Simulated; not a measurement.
# Au-Zn stack of (111) layers: lattice stability ahead of a resistivity run, part 3 of 3

The plan: relax Au-Zn stack of (111) layers, check its phonons, and, if the lattice is stable, compute its Eliashberg function and ρ(T).

DFT PBEsol, scalar-relativistic, plane waves, PAW.

So far, highest frequency, solved or plainly interpolated (cm⁻¹): step 4 (phonons by linear response: q 2×2×1, k 6×6×1) 201.

## Step 6: Electron–phonon run: q 6×6×1, k 18×18×1, scattering 24×24×1

The next rung changes the q mesh, which sets the reach of the force constants and couplings; the k mesh of the density and its response; the scattering mesh, which samples the Fermi surface.

input.yaml

```yaml
crystal:
  lattice:
    - [2.7097367881, 0.0, 0.0]
    - [-1.3548683941, 2.3467008961, 0.0]
    - [0.0, 0.0, 28.3331198725]
  atoms:
    - { symbol: Au, position: [0.0, 0.0, 0.191463642] }
    - { symbol: Zn, position: [0.3333333333, 0.6666666667, 0.2767714151] }
  periodic: [true, true, false]
kpoints:
  mp_grid: { grid: [18, 18, 1] }
hamiltonian:
  xc: pbesol
scf:
  occupations: { method: methfessel_paxton, width: 0.2 }
output:
  eigenvalues: true
phonons:
  method: dfpt
  qmesh: [6, 6, 1]
  temperatures: { t_max: 1000, t_step: 50 }
  qpath:
    path:
      - [0.0, 0.0, 0.0]
      - [0.5, 0.0, 0.0]
      - [0.33333333, 0.33333333, 0.0]
      - [0.0, 0.0, 0.0]
    npoints: 10
  electrical_resistivity:
    mesh: [24, 24, 1]
    temperatures: [20.0, 50.0, 77.0, 100.0, 150.0, 200.0, 300.0, 400.0, 600.0, 800.0]
```

Launch:

```sh
$ dft run input.yaml --threads 4 --pin off --max-ram 16384MiB --backend cpu --events-out ev --progress --plain --runs-dir out
```

The log of the run:

```text
[the first part of the log is left out]
  E_vpaw       = -756.330301  (= ΣTr[D̂ρ^β])
  E_aug_tail   = 0.001014  (compensation charges beyond the density's cutoff)
  E_ewald      = 34925.560608
  E_core_change = 1.106834  (= ΣΔE_core)
  E_smearing   = 0.001186  (= −TS)
  E_closure    = -0.000000  (closes the sum)
  Σ components = -16287.504476   (vs F -16287.504476, Δ=0.00e0)
--- Band table (eV; the first three rows and the last of 37) ---
  k-point 0: bands = ["-110.4018", "-61.6957", "-61.6957", "-61.6844", "-14.1696", "-12.8333", "-11.8363", "-11.8363", "-11.4429", "-11.4281", "-11.4281", "-9.5134", "-9.5134", "-8.4532", "-7.2662", "-7.2662", "-5.4357", "-0.9674 (-0.9695°)", "-0.0166", "0.4229"]
  k-point 1: bands = ["-110.4011", "-61.7064", "-61.6984", "-61.6831", "-14.0601", "-12.7677", "-11.8475", "-11.8169", "-11.4694", "-11.4315", "-11.3951", "-9.5692", "-9.4316", "-8.4059", "-7.4593", "-7.2857", "-5.1932", "-0.8828 (-0.8847°)", "0.0640", "0.5114"]
  k-point 2: bands = ["-110.3993", "-61.7371", "-61.7060", "-61.6794", "-13.7445", "-12.5915", "-11.8752", "-11.7606", "-11.5323", "-11.4413", "-11.2974", "-9.7100", "-9.1907", "-8.3069", "-7.8215", "-7.3415", "-4.6366", "-0.6304 (-0.6323°)", "0.3058", "0.7753"]
  k-point 36: bands = ["-110.3780", "-61.9412", "-61.9408", "-61.6358", "-11.9585", "-11.9532", "-11.7802", "-11.7788", "-11.7012", "-9.7404", "-9.6058", "-9.4261", "-9.3942", "-8.1074", "-2.7511", "-2.2647", "-2.0277", "0.3487", "1.5267", "2.3632"]
  ° read free of the cell's end (the report's vacuum.weakly_bound_levels)
--- Phonons (Γ-DFPT): 4 representative perturbations + reference (Σ response iterations 22) ---
  ASR residual: 2.812e-5 → 0.000e0 eV/Å²; symmetrization residual: 3.067e-7 eV/Å²
  ASR residual per site (eV/Å²): 2.81e-5 1.01e-5
  Γ frequencies (cm⁻¹): 0.00 0.00 0.00 27.39 27.39 101.54
--- Phonons (arbitrary-q DFPT): 7 irreducible q on the 6×6×1 mesh ---
  q = [0.0000, 0.0000, 0.0000] (star 1, of the zone-centre solve; hermiticity 3.30e-7, symmetrization 5.60e-11): -0.00 -0.00 -0.00 27.39 27.39 101.54
  q = [0.0000, 0.1667, 0.0000] (star 6, 6 solved perturbations on 171 of 324 k-point pairs; hermiticity 4.45e-8, symmetrization 9.95e-10): 17.84 49.20 58.27 71.16 92.07 115.04
  q = [0.0000, 0.3333, 0.0000] (star 6, 6 solved perturbations on 171 of 324 k-point pairs; hermiticity 2.16e-8, symmetrization 4.95e-10): 24.13 82.45 86.46 87.17 143.25 173.88
  q = [0.0000, -0.5000, 0.0000] (star 3, 6 solved perturbations on 91 of 324 k-point pairs; hermiticity 2.83e-7, symmetrization 2.60e-7): 32.27 85.05 94.88 99.22 167.97 198.92
  q = [0.1667, 0.1667, 0.0000] (star 6, 4 solved perturbations in 990 linear systems a pass and spin channel, the states on 324 of 324 k-point pairs; hermiticity 1.73e-8, symmetrization 2.61e-11): 25.70 72.08 83.91 88.89 126.88 154.39
  q = [0.1667, 0.3333, 0.0000] (star 12, 6 solved perturbations on 324 of 324 k-point pairs: no pair is spared here; hermiticity 6.32e-9, symmetrization 0.00e0): 30.44 86.73 97.13 120.12 154.54 186.38
  q = [0.3333, 0.3333, 0.0000] (star 2, 4 solved perturbations in 470 linear systems a pass and spin channel, the states on 171 of 324 k-point pairs; hermiticity 7.74e-9, symmetrization 1.88e-9): -2.71 90.08 131.46 134.69 165.29 166.25
  sum rule: each row above includes the acoustic sum rule's correction from the zone centre's row sums; it moved no ω² by more than (0.20 cm⁻¹)²
  mesh force constants: q→R imaginary residual 6.03e-19; ASR residual 2.812e-5 → 0.000e0 eV/Å²; symmetrization residual 8.882e-15 eV/Å²
  interpolated dispersion: 31 rows × 6 modes
  density of states and harmonic sums: on the 30×30×1 q-mesh, interpolated from the force constants of a 6×6×1 supercell (no non-analytic term)
  largest difference from the sums on the solved wave vectors: F 4.58e-2 eV, S 5.73e-5 and C_V 1.15e-5 eV/K
  zero-point energy: 0.036243 eV/cell   skipped modes (ω ≤ 0): 4, of them read as no rigid motion or as one in doubt: 1 (2.222e-3 modes/cell left out, lowest -2.71 cm⁻¹)   left out of the sums: 9.26e-4 of the cell's modes: C_V's classical limit lies that fraction below 3 k_B per atom; for a crystal, a wire or a layer, F and S can be off by more, and a phonons.interpolated_qmesh denser along its periods is the remedy for the sampling
Error: electrical resistivity: the mode of lowest frequency at the wavevector [0.3333, 0.3333, 0.0000] is imaginary, -2.71 cm⁻¹ (written negative): the force constants describe an unstable lattice; relax the structure, enlarge phonons.supercell (under dfpt, kpoints.mp_grid), or, with a block electrical_resistivity or superconductivity, name a file of force constants under which the crystal is stable (phonons.electron_phonon_force_constants)
The harmonic force constants that this run solved are whole in <dir>
```

The job ended after 9.8 min (4 threads of Arm Neoverse V1, shared host; peak memory 2.5 GiB).

The run ended with an error.

The program's message: “electrical resistivity: the mode of lowest frequency at the wavevector [0.3333, 0.3333, 0.0000] is imaginary, -2.71 cm⁻¹ (written negative): the force constants describe an unstable lattice; relax the …”

The run stops because a mode is imaginary on the scattering mesh, where no scattering rate is defined; denser k meshes, other smearings and, between solved wavevectors, finer q meshes show whether the instability is real.

## Step 7: What came out

- lowest mode solved in a later run, q 3×3×1, k 9×9×1, scattering 18×18×1: 54.3i cm⁻¹
- phonon run of the rows without a label of their own: PBEsol, q 2×2×1, k 6×6×1
- softest mode on the q mesh: 40.5 cm⁻¹ at q = (0, 0, 0)
- highest frequency, solved or plainly interpolated: 201 cm⁻¹

In words: No coupling constant or resistivity was obtained: the scattering run stopped at an imaginary mode. Spin–orbit coupling, left out here, matters for Au. The structure was built by hand as an ordered model, and its stability against other phases was not tested.

[Logs are printed without paths, hosts, clocks, repeated set-up lines and the standing remarks that a program may print on its own settings, such as how far it seeks lower states.]

[Hosts, paths, dates, database ids (printed as entryN), source tags and the programs' standing remarks are cut or masked in the printed files.]
